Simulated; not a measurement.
**Os(0001) / 5.0 Å / 3 layers Pd(111) / 4.5 Å / Os(0001) under bias**

Does scattering inside the middle film matter for Os(0001) / 5.0 Å / 3 layers Pd(111) / 4.5 Å / Os(0001)?

Program: an electronic-structure code. Level of theory: plane-wave DFT, PBE, PAW files; density and current solved under bias between two reservoirs (Landauer), atoms on ideal sites; PAW set soft_1. Results are calculated unless marked as measured.

**1. The starting structure**

The cell holds 27 atoms: 24 Os and 3 Pd. Its edges and angles: a = 2.734 Å, b = 2.734 Å, c = 75.562 Å, α = 90.0°, β = 90.0°, γ = 120.0°. It derives from Os and Pd. Regions: left lead, 12 atoms (12 Os); right lead, 12 atoms (12 Os); film, 3 atoms (3 Pd). Vacuum lies along c.

**2. With a voltage probe of 50 meV**

The density is solved on a 8×8 mesh with one point along the slab's normal, since vacuum closes the cell; the transmission takes a finer 16×16 mesh, because tunnelling weighs small parts of the zone. The current is taken at 300 K, and the energy step of 0.036 eV resolves that Fermi function; the density is filled with the wider smearing of 0.1 eV, which the coarser mesh needs. The outer part of each lead acts as a reservoir. The middle film gets a voltage probe: a level width of 0.05 eV and a Fermi level of its own, at which no net current enters it.

The input, input.yaml:

```yaml
crystal:
  lattice:
    - [2.7341, 0.0, 0.0]
    - [-1.36705, 2.3678000565, 0.0]
    - [0.0, 0.0, 75.5623123762]
  atoms:
    - { symbol: Os, position: [0.3333333333, 0.6666666667, 0.0926387743] }
    - { symbol: Os, position: [0.6666666667, 0.3333333333, 0.1212224681] }
    - { symbol: Os, position: [0.3333333333, 0.6666666667, 0.1498061619] }
    - { symbol: Os, position: [0.6666666667, 0.3333333333, 0.1783898557] }
    - { symbol: Os, position: [0.3333333333, 0.6666666667, 0.2069735495] }
    - { symbol: Os, position: [0.6666666667, 0.3333333333, 0.2355572433] }
    - { symbol: Os, position: [0.3333333333, 0.6666666667, 0.2641409371] }
    - { symbol: Os, position: [0.6666666667, 0.3333333333, 0.2927246309] }
    - { symbol: Os, position: [0.3333333333, 0.6666666667, 0.3213083247] }
    - { symbol: Os, position: [0.6666666667, 0.3333333333, 0.3498920185] }
    - { symbol: Os, position: [0.3333333333, 0.6666666667, 0.3784757123] }
    - { symbol: Os, position: [0.6666666667, 0.3333333333, 0.4070594061] }
    - { symbol: Pd, position: [0.0, 0.0, 0.4732299592] }
    - { symbol: Pd, position: [0.3333333333, 0.6666666667, 0.5033085277] }
    - { symbol: Pd, position: [0.6666666667, 0.3333333333, 0.5333870961] }
    - { symbol: Os, position: [0.6666666667, 0.3333333333, 0.5929405939] }
    - { symbol: Os, position: [0.3333333333, 0.6666666667, 0.6215242877] }
    - { symbol: Os, position: [0.6666666667, 0.3333333333, 0.6501079815] }
    - { symbol: Os, position: [0.3333333333, 0.6666666667, 0.6786916753] }
    - { symbol: Os, position: [0.6666666667, 0.3333333333, 0.7072753691] }
    - { symbol: Os, position: [0.3333333333, 0.6666666667, 0.7358590629] }
    - { symbol: Os, position: [0.6666666667, 0.3333333333, 0.7644427567] }
    - { symbol: Os, position: [0.3333333333, 0.6666666667, 0.7930264505] }
    - { symbol: Os, position: [0.6666666667, 0.3333333333, 0.8216101443] }
    - { symbol: Os, position: [0.3333333333, 0.6666666667, 0.8501938381] }
    - { symbol: Os, position: [0.6666666667, 0.3333333333, 0.8787775319] }
    - { symbol: Os, position: [0.3333333333, 0.6666666667, 0.9073612257] }
kpoints:
  mp_grid: { grid: [8, 8, 1] }
hamiltonian:
  xc: pbe
  pseudopotentials: { kind: paw, paw: { folder: soft_1 } }
scf:
  occupations: { method: fermi_dirac, width: 0.1 }
  max_iter: 80
output:
  current_voltage:
    leads: [[5, 7], [20, 22]]
    bias: [0.5]
    kmesh: [16, 16]
    de: 0.036
    electrode_ends: [11, 15]
    voltage_probe: { sites: [12, 14], broadening: 0.05 }
  write_potential: true
  write_density: true
  volumetric_format: npy
```

The run is started by

```console
$ dft run input.yaml --threads 4 --pin off --max-ram 15360MiB --backend cpu --events-out ev --progress --plain --runs-dir out
```

Numbers of over 12 decimals in the logs are rounded to 6 here.

What it wrote:

```text
Engine: dft, aarch64-unknown-linux-gnu
Pseudopotentials: kind: paw
Pseudopotential: Os, paw, valence charge 16, recommended cutoff 420 eV (normal), soft_1/Os.paw
Pseudopotential: Pd, paw, valence charge 18, recommended cutoff 420 eV (normal), soft_1/Pd.paw
Functional definition: PBE
  parameter kappa = 0.804
  parameter beta = 0.066725
  exchange = pbe_x(kappa = kappa, mu = beta*pi^2/3)
  correlation = pbe_c(beta = beta)
Crystal: 27 atoms, lattice volume = 489.175 Å³
Basis set: ecut = 420 eV, 9595 PW (Γ)
Bands: 263, of which v1, the nominal top of the filled ones, is band 219 counted from 1 (218 counted from 0)
Symmetry: 6 space group operations
Space group: P3m1 (ITA 156), of the structure as read, at distance tolerance 7.9e-5 Å
k-points: 10 of 64 (time reversal used)
Non-local potential: Os, projectors of the file, l = 0: 3, l = 1: 2, l = 2: 2, l = 3: 1
Non-local potential: Pd, projectors of the file, l = 0: 2, l = 1: 2, l = 2: 2, l = 3: 1
PAW form: soft (Blöchl's): semilocal exchange-correlation on the pseudo side does not see the compensation charge
PAW one-centre angular grid: Os, 590 points (default); XC on 64 Gauss nodes
PAW one-centre angular grid: Pd, 590 points (default); XC on 64 Gauss nodes
Initial wavefunctions: pseudopotential atomic-orbital guess
Functional: x = pbe(κ = 0.804, μ = 0.219515), c = pbe(β = 0.066725)
SCF iter   1: F=—  HF=-294219.964977 eV  |F-HF|=—  |Δ(HF+E_count)|=         —  Δρ=2.56e-1  dr2=2.90e4  ethr=3.10e-3  ⟨swp⟩=7.7  Hψ=24005  notcnv=0  defer=300
automatic band count: the SCF goes on with 307 bands, as 263 were too few: the levels above may hold too much charge
preconditioner: auto → LDOS  [metal: Δε(μ)=0.001 eV  Ē_g=10.069 eV  σ=0.100 eV  W_gap=0.00  n_scr=118 (ndim 8)  ℏωp=25.0 eV  f_vac=0.188  D(μ)=33.30/eV (n_scr^D=414)  β→1.0]
SCF iter   2: F=—  HF=-294194.552812 eV  |F-HF|=—  |Δ(HF+E_count)|=    2.54e1  Δρ=1.31e-1  dr2=2.02e2  ethr=3.10e-3  ⟨swp⟩=3.7  Hψ=7626  notcnv=0  defer=431
SCF iter   3: F=—  HF=-294176.565940 eV  |F-HF|=—  |Δ(HF+E_count)|=    1.80e1  Δρ=5.35e-2  dr2=3.52e2  ethr=3.10e-3  ⟨swp⟩=3.8  Hψ=7567  notcnv=0  defer=449
SCF iter   4: F=—  HF=-294175.466598 eV  |F-HF|=—  |Δ(HF+E_count)|=    1.10e0  Δρ=1.94e-2  dr2=4.89e1  ethr=3.10e-3  ⟨swp⟩=2.4  Hψ=5875  notcnv=0  defer=441
SCF iter   5: F=—  HF=-294175.413021 eV  |F-HF|=—  |Δ(HF+E_count)|=   5.36e-2  Δρ=5.14e-3  dr2=4.73e0  ethr=3.10e-3  ⟨swp⟩=2.0  Hψ=3715  notcnv=0  defer=441
SCF iter   6: F=—  HF=-294175.418484 eV  |F-HF|=—  |Δ(HF+E_count)|=   5.46e-3  Δρ=1.84e-3  dr2=3.36e-1  ethr=1.08e-3  ⟨swp⟩=2.0  Hψ=3812  notcnv=0  defer=441
SCF iter   7: F=—  HF=-294175.411777 eV  |F-HF|=—  |Δ(HF+E_count)|=   6.71e-3  Δρ=7.66e-4  dr2=1.42e-1  ethr=7.66e-5  ⟨swp⟩=2.0  Hψ=3366  notcnv=0  defer=441
SCF iter   8: F=—  HF=-294175.410962 eV  |F-HF|=—  |Δ(HF+E_count)|=   8.15e-4  Δρ=2.25e-4  dr2=9.35e-3  ethr=3.24e-5  ⟨swp⟩=1.9  Hψ=3607  notcnv=0  defer=441
SCF iter   9: F=—  HF=-294175.410806 eV  |F-HF|=—  |Δ(HF+E_count)|=   1.56e-4  Δρ=7.85e-5  dr2=2.78e-4  ethr=2.13e-6  ⟨swp⟩=1.5  Hψ=3113  notcnv=0  defer=441
SCF iter  10: F=—  HF=-294175.410791 eV  |F-HF|=—  |Δ(HF+E_count)|=   1.54e-5  Δρ=3.75e-5  dr2=2.58e-5  ethr=6.36e-8  ⟨swp⟩=2.2  Hψ=4136  notcnv=0  defer=441
SCF iter  11: F=—  HF=-294175.411928 eV  |F-HF|=—  |Δ(HF+E_count)|=   1.14e-3  Δρ=1.67e-5  dr2=5.09e-6  ethr=5.90e-9  ⟨swp⟩=2.0  Hψ=4224  notcnv=0  defer=441
SCF iter  12: F=—  HF=-294175.411928 eV  |F-HF|=—  |Δ(HF+E_count)|=   4.11e-7  Δρ=6.16e-6  dr2=5.56e-7  ethr=1.16e-9  ⟨swp⟩=2.9  Hψ=4620  notcnv=0  defer=441
SCF iter  13: F=—  HF=-294175.411928 eV  |F-HF|=—  |Δ(HF+E_count)|=  1.75e-10  Δρ=3.43e-6  dr2=2.10e-7  ethr=2.28e-11  ⟨swp⟩=18.6  Hψ=15923  notcnv=0
SCF iter  14: F=-294175.411928 eV  HF=-294175.411928 eV  |F-HF|=4.26e-8  |Δ(HF+E_count)|=   6.87e-9  Δρ=1.65e-6  dr2=4.66e-8  ethr=2.28e-11  ⟨swp⟩=3.2  Hψ=6141  notcnv=0
SCF 1 converged in 14 iterations: F = -294175.411928 eV  dr2 = 4.66e-8
  greatest PAW one-centre occupation: 1.000 electrons in one spin orbital (limit 2), on the Os atom at site 18 (counted from 0), in its partial waves of l = 0
bias +0 V, iteration  1: dr2 2.55e-1 eV, mean Fermi level 18.4287 eV
bias +0 V, iteration  2: dr2 1.41e-2 eV, mean Fermi level 18.4303 eV
bias +0 V, iteration  3: dr2 2.01e-3 eV, mean Fermi level 18.4317 eV
bias +0 V, iteration  4: dr2 2.01e-4 eV, mean Fermi level 18.4317 eV
bias +0 V, iteration  5: dr2 1.54e-5 eV, mean Fermi level 18.4317 eV
bias +0 V, iteration  6: dr2 3.43e-7 eV, mean Fermi level 18.4317 eV
bias +0 V, iteration  7: dr2 1.02e-7 eV, mean Fermi level 18.4317 eV
bias +0 V, iteration  8: dr2 4.40e-8 eV, mean Fermi level 18.4317 eV
transmission: 177 of 1770 steps passed
transmission: 354 of 1770 steps passed
[...]
transmission: 1770 of 1770 steps passed
bias +0.5 V, iteration  1: dr2 4.65e2 eV, mean Fermi level 18.4801 eV
bias +0.5 V, iteration  2: dr2 9.80e1 eV, mean Fermi level 18.4602 eV
bias +0.5 V, iteration  3: dr2 8.44e0 eV, mean Fermi level 18.4453 eV
bias +0.5 V, iteration  4: dr2 1.10e-1 eV, mean Fermi level 18.4431 eV
bias +0.5 V, iteration  5: dr2 2.90e-3 eV, mean Fermi level 18.4440 eV
bias +0.5 V, iteration  6: dr2 1.05e-4 eV, mean Fermi level 18.4442 eV
bias +0.5 V, iteration  7: dr2 9.72e-5 eV, mean Fermi level 18.4444 eV
bias +0.5 V, iteration  8: dr2 2.19e-5 eV, mean Fermi level 18.4443 eV
bias +0.5 V, iteration  9: dr2 1.25e-6 eV, mean Fermi level 18.4443 eV
bias +0.5 V, iteration 10: dr2 3.78e-8 eV, mean Fermi level 18.4443 eV
transmission: 177 of 1770 steps passed
transmission: 354 of 1770 steps passed
[...]
transmission: 1770 of 1770 steps passed
bias +0.5 V, iteration  1: dr2 9.66e-2 eV, mean Fermi level 18.4463 eV
bias +0.5 V, iteration  2: dr2 1.02e-3 eV, mean Fermi level 18.4450 eV
bias +0.5 V, iteration  3: dr2 8.21e-5 eV, mean Fermi level 18.4451 eV
bias +0.5 V, iteration  4: dr2 4.03e-6 eV, mean Fermi level 18.4451 eV
bias +0.5 V, iteration  5: dr2 4.08e-7 eV, mean Fermi level 18.4452 eV
bias +0.5 V, iteration  6: dr2 8.66e-8 eV, mean Fermi level 18.4451 eV
transmission: 177 of 1770 steps passed
transmission: 354 of 1770 steps passed
[...]
transmission: 1770 of 1770 steps passed
bias +0.5 V, iteration  1: dr2 3.30e-2 eV, mean Fermi level 18.4440 eV
bias +0.5 V, iteration  2: dr2 3.91e-4 eV, mean Fermi level 18.4448 eV
bias +0.5 V, iteration  3: dr2 2.53e-5 eV, mean Fermi level 18.4447 eV
bias +0.5 V, iteration  4: dr2 1.19e-6 eV, mean Fermi level 18.4447 eV
bias +0.5 V, iteration  5: dr2 1.48e-7 eV, mean Fermi level 18.4447 eV
bias +0.5 V, iteration  6: dr2 6.74e-9 eV, mean Fermi level 18.4447 eV
transmission: 177 of 1770 steps passed
transmission: 354 of 1770 steps passed
[...]
transmission: 1770 of 1770 steps passed
WARN: The output density's exchange-correlation potential varies sharply where the density is thin. Do not read a vacuum level from v_tot or v_xc, or from such a field of the output density. On a cell that repeats whose density bears no net charge and no dipole along the vacuum's axis use v_es (v_loc + v_h of the components); under efield.dipole_correction with no amplitude use v_es + v_field, which holds any externa [...]
SCF converged after 14 iterations
Free energy (F): -294175.411928 eV
Harris-Foulkes:  -294175.411928 eV  (|F-HF|=4.26e-8)
Internal energy: -294174.672690 eV  (E = F + TS)
E sigma→0 (E₀):  -294175.042309 eV
Entropy (-TS):   -0.739238 eV (-27.379 meV/atom)
Fermi energy:    18.422989 eV
--- Per-component energies (eV) ---
  E_band       = -4895.285982
  E_kinetic    = 13144.732152
  E_local      = -640928.029584  (includes V_loc(G=0)·N_el)
  E_nonlocal   = 5822.172423
  E_hartree    = 315383.519820
  E_xc         = -6022.631335
  E_vxc        = -6427.218216  (∫ρ·V_xc dr)
  E_paw        = -228565.039871  (= ΣΔE_a)
  E_vpaw       = -7274.068011  (= ΣTr[D̂ρ^β])
  E_aug_tail   = 0.011247  (compensation charges beyond the density's cutoff)
  E_ewald      = 246990.592459
  E_smearing   = -0.739238  (= −TS)
  E_closure    = 0.000000  (closes the sum)
  Σ components = -294175.411928   (vs F -294175.411928, Δ=0.00e0)
--- Band table (eV; the first three rows and the last of 10) ---
  k-point 0: bands = [... 215 lower, 17.3117, 17.3117, 17.3617, 17.3617, 17.3618, 17.3618, 17.7048, 17.7855, ... 84 higher]
  k-point 1: bands = [... 215 lower, 16.9082, 17.0180, 17.0592, 17.0635, 17.1191, 17.1920, 17.2258, 17.2261, ... 84 higher]
  k-point 2: bands = [... 215 lower, 17.6344, 17.6914, 17.7080, 17.7449, 17.7610, 17.7826, 17.9858, 17.9859, ... 84 higher]
  k-point 9: bands = [... 215 lower, 19.3900, 19.3921, 19.4117, 19.4132, 19.7841, 19.7843, 19.8334, 19.8336, ... 84 higher]
--- Current–voltage curve ---
  leads      : [5, 7] from 7.00 to 30.76 and [20, 22] from 44.80 to 68.56 Å, reservoirs outside 22.12 and 53.44
  electrodes : end at 30.76 and 44.80 Å
  density    : 293 bands, filled at a thermal energy of 1.000e-1 eV; current at 300 K
  bias (V)   current (A)   every other point   every other energy   edges, levels   drop (V)   electrons moved   misfit (meV)   iterations
        +0      0.0000e0            0.0000e0             0.0000e0        0.0000e0     +0.000            0.00e0           62.2   8
      +0.5     1.2811e-6           1.1470e-6            1.2990e-6      2.5467e-10     +0.480           5.91e-3           59.2   22
  At 0 V the conductance is 2.0355e-6 S, 3.1441e13 S/m².
```

Elapsed: 12 min, on 4 threads of Arm Neoverse V2, shared host; peak memory 3.7 GiB; 41 min of CPU time.

This step gave:

- free energy: -294175.4119 eV
- energy at zero smearing: -294175.0423 eV
- Fermi energy: 18.42 eV
- conductance at 0 V: 3.14e13 S/m²
- conductance at 0 V per cell: 0.02627 G₀
- current at 0.5 V: 1.28e-6 A
- voltage drop at 0.5 V: 0.4804 V
- cell area: 6.474 Å²
- I/V at the lowest positive bias, per cell: 0.03307 G₀

Cell area 6.474 Å². Table of current through one cell, I by bias:

| bias (V) | current through one cell, I (μA) |
| --- | --- |
| 0.000 | 0 |
| 0.500 | 1.28 |

Curves for up to five of the biases; the window between the two Fermi levels is ±V/2. The transmission per spin, zone mean by energy, zero at the mean Fermi level; read off at these points:

| energy (eV) | 0 V | 0.5 V |
| --- | --- | --- |
| -0.540 | - | 0.0529 |
| -0.504 | - | 0.0581 |
| -0.432 | - | 0.0554 |
| -0.396 | - | 0.0462 |
| -0.324 | - | 0.0319 |
| -0.288 | 0.0414 | 0.0267 |
| -0.252 | 0.0496 | 0.0225 |
| -0.216 | 0.0377 | 0.0204 |
| -0.180 | 0.0341 | 0.0240 |
| -0.144 | 0.0358 | 0.0233 |
| -0.072 | 0.0229 | 0.0139 |
| -0.036 | 0.0176 | 0.0104 |
| 0.000 | 0.0135 | 0.00854 |
| 0.036 | 0.0101 | 0.00757 |
| 0.072 | 0.00827 | 0.00763 |
| 0.144 | 0.00598 | 0.0186 |
| 0.180 | 0.00529 | 0.0147 |
| 0.216 | 0.00481 | 0.0104 |
| 0.288 | 0.00469 | 0.00593 |
| 0.324 | - | 0.00503 |
| 0.396 | - | 0.00456 |
| 0.432 | - | 0.00476 |
| 0.504 | - | 0.00593 |
| 0.540 | - | 0.00743 |

Open channels of the leads at 0 V, zone mean against energy, zero at the Fermi level:

```
energy (eV)  channels left  channels right
     -0.288           1.31            1.31
     -0.252           1.34            1.34
     -0.216           1.34            1.34
     -0.180           1.24            1.24
     -0.144           1.24            1.24
     -0.108           1.24            1.24
     -0.072           1.20            1.20
     -0.036           1.20            1.20
      0.000           1.20            1.20
      0.036           1.19            1.19
      0.072           1.21            1.21
      0.108           1.21            1.21
      0.144           1.17            1.17
      0.180           1.17            1.17
      0.216           1.12            1.12
      0.252           1.12            1.12
      0.288           1.14            1.14
```

Hartree potential energy less that at 0 V, planar mean, 0.5 V against z:

z (Å), Hartree potential energy less that at 0 V, planar mean, 0.5 V (eV) and a bar from the least value:
```
      0.0      0.012 ###############
      2.5      0.133 ######################
      5.0      0.245 #############################
      7.5      0.263 ##############################
     10.0      0.264 ##############################
     12.5      0.262 ##############################
     15.0      0.261 ##############################
     17.5      0.259 ##############################
     20.0      0.256 ##############################
     22.5      0.254 #############################
     25.0      0.253 #############################
     27.5      0.255 #############################
     30.0      0.255 #############################
     32.5      0.202 ##########################
     35.0     -0.111 ########
     37.5     -0.110 ########
     40.0     -0.110 ########
     42.5     -0.160 #####
     45.0     -0.228 #
     47.5     -0.224 #
     50.0     -0.223 #
     52.5     -0.225 #
     55.0     -0.226 #
     57.5     -0.230 
     60.0     -0.233 
     62.5     -0.236 
     65.0     -0.237 
     67.5     -0.238 
     70.0     -0.233 
     72.5     -0.135 ######
     75.0     -0.015 #############
```

The biased cycles converged, and the potential of a lead differs from one period to the next by at most 62 meV, more than the few hundredths of an eV wanted.

By hand: at 0.5 V the transmission averages 0.0145 per spin between −V/2 and V/2, so I ≈ G0 T V = 7.748×10⁻⁵ S × 0.0145 × 0.5 V = 5.6e-7 A, against 1.3e-6 A from the program's sum. The listed transmission is the coherent part alone; the rest of the current passes by way of the voltage probe.

(Continued in part 2 of 2.)

[Logs are printed without paths, hosts, clocks, repeated set-up lines and the standing remarks that a program may print on its own settings, such as how far it seeks lower states.]

[Hosts, paths, dates, database ids (printed as entryN), source tags and the programs' standing remarks are cut or masked in the printed files.]
